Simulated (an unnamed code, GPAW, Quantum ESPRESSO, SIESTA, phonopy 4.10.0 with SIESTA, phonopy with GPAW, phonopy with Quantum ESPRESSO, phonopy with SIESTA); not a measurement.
# KTaS3 (Pm-3m): frozen phonons in the unit cell, part 2 of 2

Wanted: relaxed cell and Γ modes of KTaS3 (Pm-3m), from more than one program.

Quantum ESPRESSO 7.5; DFT LDA, scalar-relativistic, plane waves, JTH PAW pseudopotentials (first level; the others are named where they enter).

So far, highest optical zone-centre mode (no LO-TO term) (cm⁻¹): step 5 (force constants by phonopy, Quantum ESPRESSO LDA (own cell)) 360; step 8 (from forces to phonons, GPAW LDA (own cell)) 357.

The structure was built from a prototype and need not be the compound's stable phase.

## 10. Forces on displaced atoms, SIESTA LDA SZP

Strictly confined atomic orbitals (SZP) keep the basis small; forces then carry an error of the basis and a ripple from the real-space grid.

This step: DFT LDA, numerical atomic orbitals (SZP), PseudoDojo norm-conserving pseudopotentials converted to PSML (SIESTA 5.4.2).

Contents of forces.py:

```python
import os
import numpy as np
from ase.io import read, write
from ase.units import Rydberg
from ase.calculators.siesta import Siesta
from ase.calculators.siesta.parameters import Species
from glob import glob

def calculator(label):
    return Siesta(label='siesta', directory=label, command='mpirun -n 2 siesta < PREFIX.fdf > PREFIX.out', xc='PW92', basis_set='SZP',
                  energy_shift=0.005 * Rydberg, mesh_cutoff=800 * Rydberg, spin='non-polarized', pseudo_path=os.path.abspath('pseudo'), symlink_pseudos=True,
                  species=[Species(symbol=e, basis_set='SZP', pseudopotential=e + '.psml') for e in ['K', 'Ta', 'S']],
                  fdf_arguments={'kgrid.MonkhorstPack': ['8 0 0 0.0', '0 8 0 0.0', '0 0 8 0.0'], 'SCF.DM.Tolerance': 1e-6, 'MaxSCFIterations': 200, 'SCF.MustConverge': True,
                                 'ElectronicTemperature': '0.1 eV', 'SCF.Mixer.Weight': 0.2, 'SCF.Mixer.History': 8, 'Diag.ParallelOverK': True,
                                 'Grid.CellSampling': ['0.5 0.5 0.0', '0.5 0.0 0.5', '0.0 0.5 0.5']})

forces = []
for name in sorted(glob('POSCAR-*')):
    atoms = read(name, format='vasp')
    atoms.calc = calculator(name.replace('POSCAR', 'disp'))
    forces.append(atoms.get_forces())
    print(name, 'energy', round(atoms.get_potential_energy(), 6), 'eV  largest force', round(float(abs(forces[-1]).max()), 5), 'eV/A', flush=True)
np.save('forces.npy', np.array(forces))
```

Contents of POSCAR:

```
K  Ta S 
 1.0000000000000000
     4.7668851000000005    0.0000000000000000    0.0000000000000000
     0.0000000000000000    4.7668851000000005    0.0000000000000000
     0.0000000000000000    0.0000000000000000    4.7668851000000005
 K   Ta  S  
   1   1   3
Direct
  0.0000000000000000  0.0000000000000000  0.0000000000000000
  0.4999999999999999  0.4999999999999999  0.4999999999999999
  0.4999999999999999  0.4999999999999999  0.0000000000000000
  0.4999999999999999  0.0000000000000000  0.4999999999999999
  0.0000000000000000  0.4999999999999999  0.4999999999999999
```

Contents of displace.py:

```python
import phonopy
from phonopy.interface.calculator import read_crystal_structure, write_supercells_with_displacements

cell, info = read_crystal_structure('POSCAR', interface_mode='vasp')
ph = phonopy.Phonopy(cell, supercell_matrix=[1, 1, 1], primitive_matrix='P')
ph.generate_displacements(distance=0.01)
write_supercells_with_displacements('vasp', ph.supercell, ph.supercells_with_displacements)
ph.save('phonopy_disp.yaml')
print(len(ph.supercells_with_displacements), 'displaced supercells of', len(ph.supercell), 'atoms')
```

Command:

```sh
$ python displace.py
$ python forces.py
```

Numbers from this step:

| Quantity | Value |
| --- | --- |
| net force left over, by displaced cell | 0, 2.60e-4, 3.80e-4 eV/Å |

The largest force components lie between 0.014 and 0.11 eV/Å.

## 11. Force constants by phonopy, SIESTA LDA SZP

Contents of phonons.py:

```python
import numpy as np
import phonopy

ph = phonopy.load('phonopy_disp.yaml', produce_fc=False, is_nac=False)
f = np.load('forces.npy')
ph.forces = f - f.mean(axis=1, keepdims=True)
ph.produce_force_constants()
ph.symmetrize_force_constants()
ph.run_qpoints([[0, 0, 0]])
print('THz', np.round(ph.qpoints.frequencies[0], 3))
ph.set_irreps([0, 0, 0], degeneracy_tolerance=0.05)
ph.show_irreps()
```

Command:

```sh
$ python phonons.py
```

Worked out from the results:

* highest optical zone-centre mode (no LO-TO term): 391.1 cm⁻¹
* lowest optical zone-centre mode: 65.05 cm⁻¹

No LO-TO term; unit eigenvectors of the mass-weighted matrix. Modes at Γ, with each element's share of the kinetic energy:

```
mode  frequency (cm⁻¹)  symmetry  K %  Ta %  S %
   1               0.0       T1u   12    57   30
   2               0.0       T1u   12    57   30
   3               0.0       T1u   12    57   30
   4              65.0       T1u   44    35   21
   5              65.0       T1u   44    35   21
   6              65.0       T1u   44    35   21
   7             126.9       T2u    0     0  100
   8             126.9       T2u    0     0  100
   9             126.9       T2u    0     0  100
  10             134.1       T1u   44     4   52
  11             134.1       T1u   44     4   52
  12             134.1       T1u   44     4   52
  13             391.1       T1u    0     4   96
  14             391.1       T1u    0     4   96
  15             391.1       T1u    0     4   96
```

The highest optical mode goes from 360 cm⁻¹ in the first level to 391 cm⁻¹ in the same cell.

## 12. Side by side: Quantum ESPRESSO LDA JTH PAW 40 (own cell) and SIESTA LDA SZP

Numbers from this step:

- root-mean-square difference: 18.83 cm⁻¹
- largest difference: 31.03 cm⁻¹

Optical modes, paired by symmetry label. Frequencies side by side, by row:

```
q (reciprocal lattice)  mode  Quantum ESPRESSO LDA JTH PAW 40 (own cell) (cm⁻¹)  SIESTA LDA SZP (cm⁻¹)
                 0 0 0     4                                              70.83                  65.05
                 0 0 0     5                                              70.83                  65.05
                 0 0 0     6                                              70.83                  65.05
                 0 0 0     7                                              113.7                  134.1
                 0 0 0     8                                              113.7                  134.1
                 0 0 0     9                                              113.7                  134.1
                 0 0 0    10                                              124.3                  126.9
                 0 0 0    11                                              124.3                  126.9
                 0 0 0    12                                              124.3                  126.9
                 0 0 0    13                                              360.1                  391.1
                 0 0 0    14                                              360.1                  391.1
                 0 0 0    15                                              360.1                  391.1
```

The largest difference on the solved modes is 31.0 cm⁻¹, 8.6 % of the first level's highest frequency, on a mode that goes from 360 to 391 cm⁻¹.

## 13. All levels side by side

Results are set side by side.

Optical modes at the zone centre, no LO-TO term. Levels:

```
                                     level  volume (Å³/atom)  highest (cm⁻¹)  median (cm⁻¹)  lowest optical (cm⁻¹)  imaginary modes
Quantum ESPRESSO LDA JTH PAW 40 (own cell)             21.66           360.1            119                   70.8                0
                   GPAW LDA 500 (own cell)             21.64           357.2          117.3                     68                0
                            SIESTA LDA SZP             21.66           391.1          130.5                     65                0
```

The highest mode spans 357.2 to 391.1 cm⁻¹ over the rows.

## 14. Results

* space group after relaxation: Pm-3m
* highest and lowest optical mode, Quantum ESPRESSO LDA JTH PAW 40 (own cell): 360 and 71 cm⁻¹
* highest and lowest optical mode, GPAW LDA 500 (own cell): 357 and 68 cm⁻¹
* highest and lowest optical mode, SIESTA LDA SZP: 391 and 65 cm⁻¹
* highest optical zone-centre mode (no LO-TO term) (first level): 360.1 cm⁻¹

In words: With Quantum ESPRESSO LDA the optical modes of KTaS3 at the zone centre run from 71 to 360 cm⁻¹, so it is stable at Γ. In the first level's cell, SIESTA LDA SZP misses Quantum ESPRESSO LDA JTH PAW 40 by 5.2 % of its highest frequency (root mean square). Each in its own relaxed cell, GPAW LDA 500 misses Quantum ESPRESSO LDA JTH PAW 40 by 0.70 % of its highest frequency (root mean square). GPAW LDA 500 (own cell) and SIESTA LDA SZP stand 5.7 % apart by the same measure. Where modes are paired by rank, a crossing of modes can hide larger changes than these shares show. No row of the table has an imaginary mode at the zone centre; other wavevectors were not solved. These are harmonic frequencies at zero temperature: anharmonic shifts and linewidths and thermal expansion are left out. Spin-orbit coupling is left out, which can matter for the heavy elements here. In a metal the frequencies hang on the k mesh and the smearing, most of all near Kohn anomalies. The unnamed code's run uses PAW files made for PBE under another functional. The structure is a hypothetical one, built on a prototype. The electrons are smeared by 0.1 eV in the forces, which acts like an electron temperature; in a metal or semimetal, modes can move by several per cent with it and with the k mesh.

[Host names and launcher messages were left out of these logs when they were recorded.]

[Logs are printed without paths, hosts, clocks, repeated set-up lines and the standing remarks that a program may print on its own settings, such as how far it seeks lower states.]

[Hosts, paths, dates, database ids (printed as entryN), source tags and the programs' standing remarks are cut or masked in the printed files.]
